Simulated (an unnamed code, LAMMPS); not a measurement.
# Molecular dynamics of amorphous Zn12Cd27Se39 (78 atoms), part 3 of 3

How do the atoms of amorphous Zn12Cd27Se39 (78 atoms) move, and what local order do they keep?

unnamed code; Kohn-Sham DFT, PBE, PAW (set soft_2, large core), plane waves.

The cell: 12 Zn, 27 Cd and 39 Se. The quench rate of 50 K/ps far exceeds what a furnace or splat quench reaches. The network of bonds at the start is that of the classical potential that made the cell. Sampling is at Γ alone, for a cell whose shortest periodic width is 13 Å.

So far. Step 4 (Dynamics started at 900 K): Over the second half of 114 fs the temperature averages 761 K, rising from about 713 to 770 K (means over the first and last quarter of that half). The conserved energy stays within 0.030 meV/atom, peak to peak. From first frame to last Cd has the largest mean square displacement, 0.18 Å² at the end; the farthest move is 1.02 Å. The mean temperature of 761 K lies well off the 900 K of the input, so the thermostat hasn't yet brought the run to equilibrium.

## (6) Single point at the last frame

The last frame is solved again with fuller output, to read the electronic structure of a thermally displaced geometry.

Contents of input.yaml:

```yaml
crystal:
  lattice:
    - [12.7745, 0.0, 0.0]
    - [0.0, 12.7745, 0.0]
    - [0.0, 0.0, 12.7745]
  atoms:
    - { symbol: Zn, position: [0.70273, 0.7668, 0.36579] }
    - { symbol: Zn, position: [0.53018, 0.33352, 0.85547] }
    - { symbol: Zn, position: [0.74007, 0.1144, 0.77738] }
    - { symbol: Zn, position: [0.56466, 0.07167, 0.28526] }
    - { symbol: Zn, position: [0.19751, 0.40633, 0.62696] }
    - { symbol: Zn, position: [0.98243, 0.28752, 0.87986] }
    - { symbol: Zn, position: [0.82009, 0.99954, 0.4145] }
    - { symbol: Zn, position: [0.50011, 0.02509, 0.98607] }
    - { symbol: Zn, position: [0.46821, 0.8226, 0.17242] }
    - { symbol: Zn, position: [0.44957, 0.29348, 0.15013] }
    - { symbol: Zn, position: [0.20226, 0.45571, 0.3035] }
    - { symbol: Zn, position: [0.99622, 0.95277, 0.87657] }
    - { symbol: Cd, position: [0.55476, 0.41232, 0.37859] }
    - { symbol: Cd, position: [0.54051, 0.71866, 0.86538] }
    - { symbol: Cd, position: [0.78026, 0.87279, 0.09745] }
    - { symbol: Cd, position: [0.30249, 0.17901, 0.4512] }
    - { symbol: Cd, position: [0.80385, 0.80809, 0.77592] }
    - { symbol: Cd, position: [0.82577, 0.51518, 0.51889] }
    - { symbol: Cd, position: [0.76794, 0.26731, 0.08442] }
    - { symbol: Cd, position: [0.18747, 0.08074, 0.15955] }
    - { symbol: Cd, position: [0.37551, 0.7201, 0.45174] }
    - { symbol: Cd, position: [0.25676, 0.20233, 0.9001] }
    - { symbol: Cd, position: [0.43738, 0.60836, 0.14981] }
    - { symbol: Cd, position: [0.50705, 0.92476, 0.58125] }
    - { symbol: Cd, position: [0.65743, 0.55853, 0.1083] }
    - { symbol: Cd, position: [0.12226, 0.96534, 0.34228] }
    - { symbol: Cd, position: [0.23576, 0.71847, 0.67384] }
    - { symbol: Cd, position: [0.97565, 0.25144, 0.29594] }
    - { symbol: Cd, position: [0.08145, 0.16324, 0.6171] }
    - { symbol: Cd, position: [0.78822, 0.54285, 0.83137] }
    - { symbol: Cd, position: [0.62367, 0.27793, 0.57859] }
    - { symbol: Cd, position: [0.10409, 0.71069, 0.20449] }
    - { symbol: Cd, position: [0.02878, 0.64969, 0.84034] }
    - { symbol: Cd, position: [0.93526, 0.53064, 0.15684] }
    - { symbol: Cd, position: [0.24516, 0.8669, 0.96137] }
    - { symbol: Cd, position: [0.04292, 0.85896, 0.53778] }
    - { symbol: Cd, position: [0.25004, 0.51913, 0.93892] }
    - { symbol: Cd, position: [0.28887, 0.92334, 0.67082] }
    - { symbol: Cd, position: [0.59309, 0.52529, 0.64314] }
    - { symbol: Se, position: [0.81016, 0.68206, 0.1698] }
    - { symbol: Se, position: [0.87403, 0.82748, 0.3946] }
    - { symbol: Se, position: [0.29278, 0.99065, 0.47729] }
    - { symbol: Se, position: [0.28463, 0.85784, 0.17884] }
    - { symbol: Se, position: [0.36252, 0.36081, 0.9918] }
    - { symbol: Se, position: [0.54, 0.8664, 0.34949] }
    - { symbol: Se, position: [0.60281, 0.74951, 0.67876] }
    - { symbol: Se, position: [0.31211, 0.5513, 0.59153] }
    - { symbol: Se, position: [0.57183, 0.85526, 0.01949] }
    - { symbol: Se, position: [0.75993, 0.03961, 0.23935] }
    - { symbol: Se, position: [0.2678, 0.23796, 0.65833] }
    - { symbol: Se, position: [0.76809, 0.40977, 0.66744] }
    - { symbol: Se, position: [0.96432, 0.45246, 0.36843] }
    - { symbol: Se, position: [0.91812, 0.68404, 0.65702] }
    - { symbol: Se, position: [0.91607, 0.14344, 0.12189] }
    - { symbol: Se, position: [0.15308, 0.52906, 0.13173] }
    - { symbol: Se, position: [0.41673, 0.10762, 0.13744] }
    - { symbol: Se, position: [0.46827, 0.37963, 0.6702] }
    - { symbol: Se, position: [0.07182, 0.1322, 0.98928] }
    - { symbol: Se, position: [0.91575, 0.19309, 0.74396] }
    - { symbol: Se, position: [0.31951, 0.6993, 0.88226] }
    - { symbol: Se, position: [0.97561, 0.10622, 0.44967] }
    - { symbol: Se, position: [0.36832, 0.5117, 0.35228] }
    - { symbol: Se, position: [0.6762, 0.05877, 0.60928] }
    - { symbol: Se, position: [0.50577, 0.22342, 0.41431] }
    - { symbol: Se, position: [0.19962, 0.25675, 0.26934] }
    - { symbol: Se, position: [0.6244, 0.17956, 0.92113] }
    - { symbol: Se, position: [0.3551, 0.021, 0.84383] }
    - { symbol: Se, position: [0.62625, 0.37027, 0.1824] }
    - { symbol: Se, position: [0.79281, 0.96049, 0.90154] }
    - { symbol: Se, position: [0.10114, 0.50339, 0.46116] }
    - { symbol: Se, position: [0.88264, 0.42493, 0.96661] }
    - { symbol: Se, position: [0.0795, 0.96302, 0.71852] }
    - { symbol: Se, position: [0.10102, 0.44725, 0.79448] }
    - { symbol: Se, position: [0.64579, 0.59106, 0.43547] }
    - { symbol: Se, position: [0.59933, 0.51629, 0.90852] }
    - { symbol: Se, position: [0.17684, 0.77135, 0.41087] }
    - { symbol: Se, position: [0.00794, 0.89652, 0.19503] }
    - { symbol: Se, position: [0.04282, 0.78956, 0.97957] }
kpoints:
  mp_grid: { grid: [1, 1, 1] }
hamiltonian:
  xc: pbe
  pseudopotentials: { kind: paw, core: large }
scf:
  occupations: { method: gaussian, width: 0.05 }
output:
  forces: true
  stress: true
  populations: true
  dos:
    method: { smearing: { sigma: 0.15 } }
    de: 0.1
    projected: { site_lists: { Cd: [Cd], Se: [Se], Zn: [Zn] } }
  eigenvalues: true
  write_density: true
  write_potential: true
  volumetric_format: npy
```

On the command line:

```bash
dft run input.yaml --threads 4 --pin off --max-ram 8192MiB --backend cpu --events-out ev --progress --plain --runs-dir out
```

Numbers of over 12 decimals in the logs are rounded to 6 here.

The log of the run:

```text
[...]
Crystal: 78 atoms, lattice volume = 2084.643 Å³
Basis set: ecut = 420 eV, 40651 PW (Γ), exchange–correlation on 180×180×180 points (8 copies of the dense FFT grid, shifted against one another)
Bands: 551, of which v1, the nominal top of the filled ones, is band 459 counted from 1 (458 counted from 0)
Symmetry: 1 space group operations
[...]
k-points: 1
[...]
SCF iter   1: F=—  HF=-363282.073724 eV  |F-HF|=—  |Δ(HF+E_count)|=         —  Δρ=2.96e-2  dr2=4.78e1  ethr=3.10e-3  ⟨swp⟩=8.0  Hψ=2260  notcnv=0  defer=61
[...]
SCF iter  15: F=-363273.965158 eV  HF=-363273.965158 eV  |F-HF|=1.28e-9  |Δ(HF+E_count)|=   1.78e-7  Δρ=1.50e-6  dr2=7.62e-8  ethr=1.09e-11  ⟨swp⟩=22.0  Hψ=5488  notcnv=0
SCF 1 converged in 15 iterations: F = -363273.965158 eV  dr2 = 7.62e-8
[...]
SCF converged after 15 iterations
Free energy (F): -363273.965158 eV
[...]
Internal energy: -363273.926382 eV  (E = F + TS)
E sigma→0 (E₀):  -363273.945770 eV
Entropy (-TS):   -0.038776 eV (-0.497 meV/atom)
Fermi energy:    6.891445 eV
[...]
--- Forces (eV/Å), atoms counted from 1 ---
  atom   1  Zn    -0.19268886    -0.43278629     0.01718966
  atom   2  Zn    -0.35577533     0.15881605    -0.10083333
  atom   3  Zn     0.05751854     0.01746919     0.30505229
  atom   4  Zn    -0.16139947     0.08486268    -0.13260730
  atom   5  Zn    -0.37329223     0.41258017     0.23044620
  atom   6  Zn     0.52011345     0.84340759     0.22405059
  atom   7  Zn    -0.02570071     0.53466607     0.58381681
  atom   8  Zn    -0.01216580     0.64662149    -0.58398144
  atom   9  Zn    -0.18101215    -0.02820853     0.03831296
  atom  10  Zn     0.25190594    -0.02440763    -0.33723870
  atom  11  Zn    -0.03627337    -0.33983708    -0.16559927
  atom  12  Zn    -0.94985614    -0.02553666     1.23538597
  atom  13  Cd    -0.12597288     0.85596491    -0.41322848
  atom  14  Cd    -0.81003799    -0.24999230     0.21311626
[...]
atom  77  Se    -0.07326281     0.19314143    -0.56124080
  atom  78  Se     0.00885960     0.42508014    -0.33931465
  max |Σ_I F_I| component: 3.23e-5 eV/Å
--- Stress (GPa, compression-positive) ---
        1.294006      -0.079483      -0.293206
       -0.079483       1.204504      -0.326355
       -0.293206      -0.326355       1.013269
  P = ⅓ Tr σ = 1.1706 GPa (11.706 kbar)
--- Band table (eV) ---
[...]
--- Löwdin populations: 78 sites ---
  site symbol       q [e]
     0     Zn     10.8129
     1     Zn     10.8344
     2     Zn     10.7703
[...]
77     Se      6.9231
  spilling = 0.009104 (of n_electrons = 918.000000)
```

It took 55 s on 4 threads of Arm Neoverse V2, shared host; peak memory 3.1 GiB; 3.6 min of CPU time.

Numbers from this run:

```yaml
free_energy: -363273.9652 eV
free_energy_per_atom: -4657.3585 eV/atom
scf_cycles: 15
pressure: 1.171 GPa
r_m_s_force_component: 0.5927 eV/Å
longest_force: 3.824 eV/Å
fermi_energy: 6.891 eV
levels_partly_filled_by_over_2_per_cent: 2
spilling_of_the_projection: 0.009104
```

Neighbours are counted within 2.71 Å (Se-Se), 3.27 Å (Se-Cd), 2.98 Å (Se-Zn), the cutoffs taken from the dynamics.

Length of the force by element and coordination:

```csv
element,coordination,atoms,mean length of the force (eV/Å),spread,least,most
Cd,all,27,0.849,0.364,0.368,1.66
Cd,1,1,0.561,0,0.561,0.561
Cd,2,1,0.774,0,0.774,0.774
Cd,3,5,0.729,0.237,0.45,1.03
Cd,4,17,0.936,0.402,0.368,1.66
Cd,5,3,0.675,0.243,0.378,0.972
Se,all,39,0.953,0.672,0.202,3.82
Se,3,10,1.12,0.674,0.598,3.05
Se,4,26,0.935,0.683,0.204,3.82
Se,5,3,0.556,0.259,0.202,0.812
Zn,all,12,0.604,0.380,0.187,1.56
Zn,3,4,0.469,0.216,0.187,0.792
Zn,4,8,0.671,0.424,0.226,1.56
```

States in the cell by windows of 1 eV, zero at the Fermi level; the larger projections on atomic orbitals stand beside the total:

```csv
from (eV),to (eV),total,Cd d,Se p,Zn d,Cd s,Se s
-18,-16,0.0,0.0,0.0,0.0,0.0,0.0
-16,-15,2.0,0.0,0.2,0.0,0.0,1.7
-15,-14,2.0,0.0,0.1,0.0,0.1,1.7
-14,-13,24.0,0.8,0.3,0.2,1.7,19.8
-13,-12,47.8,2.1,0.6,0.5,1.6,41.9
-12,-11,2.2,0.1,0.2,0.0,0.0,1.8
-11,-10,0.0,0.0,0.0,0.0,0.0,0.0
-10,-9,16.0,15.3,0.4,0.0,0.1,0.1
-9,-8,250.8,241.7,5.0,0.9,0.6,2.3
-8,-7,56.3,3.6,1.9,50.1,0.2,0.3
-7,-6,67.0,0.5,1.7,63.9,0.2,0.5
-6,-5,23.0,0.7,13.6,0.8,4.2,0.7
-5,-4,38.2,0.9,24.5,0.8,7.3,1.5
-4,-3,39.0,0.8,30.2,0.6,4.2,1.2
-3,-2,54.3,1.1,47.2,0.8,1.8,0.6
-2,-1,61.0,1.2,53.8,0.8,1.7,0.5
-1,0,18.8,0.3,15.1,0.1,1.5,0.4
0,1,11.2,0.1,5.2,0.0,3.4,0.4
1,2,27.1,0.1,8.3,0.0,8.7,1.0
2,3,33.2,0.1,8.7,0.0,7.9,0.8
3,4,35.6,0.1,5.1,0.0,3.4,0.3
4,5,44.1,0.0,3.0,0.0,1.7,0.2
```

The stored curve holds about 702 of the 918 electrons; the rest, give or take the few that broadening carries across the Fermi level, lie in deeper levels below its range.

The levels nearest the highest filled one (over half full), pooled over k-points and spins:

```csv
level less the highest filled one (eV),occupation
-0.718,2
-0.644,2
-0.454,2
-0.344,2
-0.150,2
0,1.61
0.0612,0.386
0.366,0
0.558,0
0.729,0
0.923,0
0.994,0
```

Valence density in the ab plane at fractional z = 0.157, with atoms of Zn and Cd and Se within 0.2 Å of it. It is the smooth field of the valence electrons, not physical close to the nuclei.

Values in units of 1e0 e/Å³, 13 rows by 16 columns, each cell a mean:
```
0.6 0.2 0.1 0.2 0.3 0.2 0.1 0.1 0.0 0.0 0.0 0.2 0.3 0.2 0.1 0.4
0.8 0.4 0.1 0.5 0.6 0.7 0.4 2.4 0.5 0.1 0.0 0.3 1.5 0.5 0.2 0.6
0.3 0.3 0.2 0.3 0.6 0.5 0.6 9.0 1.2 0.1 0.0 0.1 0.4 0.3 0.1 0.2
0.3 2.9 1.4 0.1 0.1 0.1 0.2 0.3 0.1 0.0 0.0 0.2 0.6 0.6 0.3 0.1
0.2 0.8 0.6 0.1 0.0 0.1 4.8 7.4 0.4 0.1 0.3 0.3 0.6 0.6 0.4 0.2
0.4 0.5 0.7 0.5 0.1 0.1 4.6 7.0 0.4 0.4 3.0 1.0 0.2 0.3 5.2 7.1
0.4 0.5 0.6 0.5 0.1 0.0 0.1 0.1 0.1 0.2 0.8 0.3 0.1 0.2 5.2 7.1
0.0 0.1 0.2 0.1 0.0 0.0 0.0 0.1 0.2 0.6 0.7 0.3 0.0 0.0 0.1 0.1
0.0 0.0 0.0 0.0 0.0 0.1 1.1 5.5 0.5 0.7 0.7 0.4 0.2 0.1 0.0 0.0
0.0 0.0 0.1 0.1 0.1 0.1 1.7 9.4 0.4 0.2 0.2 0.3 0.6 0.2 0.2 0.1
0.1 0.1 0.2 0.3 0.1 0.2 0.5 0.5 0.1 0.0 0.0 0.1 0.2 0.3 0.7 0.6
0.1 0.2 6.3 9.8 0.5 0.5 0.6 0.7 0.2 0.0 0.0 0.1 0.2 0.3 0.7 0.6
0.1 0.2 3.3 5.0 0.3 0.2 0.4 0.4 0.1 0.0 0.1 0.2 0.4 0.2 0.1 0.1
```
Columns run along a (12.8 Å), rows up along b (12.8 Å). Atoms in or near the plane, at fractional coordinates: Zn at (0.47, 0.82), Zn at (0.45, 0.29), Cd at (0.19, 0.08), Cd at (0.44, 0.61), Cd at (0.94, 0.53), Se at (0.81, 0.68).

Electrostatic potential energy in the ab plane at fractional z = 0.157, with atoms of Zn and Cd and Se within 0.2 Å of it. With pseudopotentials it is smooth inside the atoms' cores, unlike the true potential.

Ten even steps from '0' (-57 eV) to '9' (11 eV), each cell a mean:
```
889999999999999999999999999999999999
237999999878999999999999999888999984
016999996101699877899999998667899971
568999995000488533479999998767899986
999999998545898533479999999888999999
998778999999999866799999999988899999
986556899999999999999999999621269999
987667899999998778999999998300048999
998888999999976555799998899621378999
899976789999975445799876678988887667
799720048999987666899865568999975445
799710038999999889999876678999875445
899975589999999999999998899999987667
999999999999999999999756899999999999
999999999999999999997100389999999999
999999999999997656887200489999999999
999999999999985323689867888888999999
999999999999996434699999998778999999
999999999999998878999999998888998889
999999999999987789999999999999863248
999987667899851027999999999999840017
999975445799830005999999999999975468
999975445799974358999999999899999999
999997777899999999999999999899999999
```
Columns run along a (12.8 Å; values clipped at the 3rd and 97th percentile), rows up along b (12.8 Å). Atoms in or near the plane, at fractional coordinates: Zn at (0.47, 0.82), Zn at (0.45, 0.29), Cd at (0.19, 0.08), Cd at (0.44, 0.61), Cd at (0.94, 0.53), Se at (0.81, 0.68).

Within 0.4 eV of the Fermi level the largest share is Se p (74 % of the projected weight).

A closer look about Cd33, which has 3 bonded neighbours where the commonest count for Cd is 4: 14 atoms, nearest first, numbered in the order of the input, with positions taken from that point.

```csv
atom,x,y,z,distance (Å),bonds,Fx,Fy,Fz (eV/Å)
Cd33,0.00,0.00,0.00,0.00,3,0.15,-0.72,-0.72
Se78,0.18,1.79,1.78,2.53,4,0.01,0.43,-0.34
Se53,-1.41,0.44,-2.34,2.77,4,-0.13,-0.05,0.57
Se73,0.92,-2.59,-0.59,2.81,4,0.12,0.10,0.44
Cd30,-3.07,-1.36,-0.11,3.36,3,0.03,-0.03,-0.50
Cd27,2.64,0.88,-2.13,3.51,2,0.05,-0.68,0.37
Cd37,2.83,-1.67,1.26,3.52,4,-0.53,-0.03,-0.42
Cd17,-2.87,2.02,-0.82,3.61,3,-0.44,-0.35,-0.80
Se71,-1.87,-2.87,1.61,3.79,4,0.15,-0.22,1.36
Se60,3.71,0.63,0.54,3.81,4,0.69,-0.22,-0.64
Zn12,-0.42,3.87,0.46,3.92,4,-0.95,-0.03,1.24
Cd35,2.76,2.77,1.55,4.21,4,0.00,0.42,0.71
Se55,1.59,-1.54,3.72,4.33,4,-0.66,0.08,0.27
Se72,0.65,4.00,-1.56,4.34,4,0.74,-0.03,-1.44
```

The column of bonds counts only the pairs Se-Se within 2.71 Å, Se-Cd within 3.27 Å, Se-Zn within 2.98 Å; other neighbours, such as metal atoms beside each other in a compound, aren't counted, and periodic images can show an atom twice.

## (7) What came out

| Quantity | Value |
| --- | --- |
| mean temperature, second half | 760.8 K |
| temperature swing, second half | 31.41 K |
| mean pressure, second half | 1.66 GPa |
| slope of the conserved energy against time, by least squares | 0.0049 meV/atom/ps |
| free energy per atom | -4657.3585 eV/atom |
| pressure | 1.171 GPa |
| r.m.s. force component | 0.5927 eV/Å |
| wall time of the 3 DFT runs | 23 min |

**Reading.** Over the second half of 114 fs the temperature averages 761 K, rising from about 713 to 770 K (means over the first and last quarter of that half). The conserved energy stays within 0.030 meV/atom, peak to peak. The mean temperature of 761 K lies well off the 900 K of the input, so the thermostat hasn't yet brought the run to equilibrium. The count of bonds goes from 146 in the first frame to 147 in the last, by one set of cutoffs: 6 pairs passed out of them and 7 came within. The run spans 0.11 ps, too short for its means to be equilibrium values. With the cutoffs above, 63 % of Cd atoms have 4, 67 % of Se atoms have 4 and 67 % of Zn atoms have 4 bonded neighbours. Counting bands leaves a spacing of only 0.061 eV (at Γ alone), which the smearing bridges: 2 levels are partly filled by over 2 %, so a gap, if any, is small at this level.

What to keep in mind: The starting topology of bonds comes from the classical model; in DFT 6 of its 146 bonded pairs passed out of the cutoffs and 7 came within them. The pressure of a single frame lacks the kinetic term, about 0.39 GPa here.

[Logs are printed without paths, hosts, clocks, repeated set-up lines and the standing remarks that a program may print on its own settings, such as how far it seeks lower states.]

[Hosts, paths, dates, database ids (printed as entryN), source tags and the programs' standing remarks are cut or masked in the printed files.]
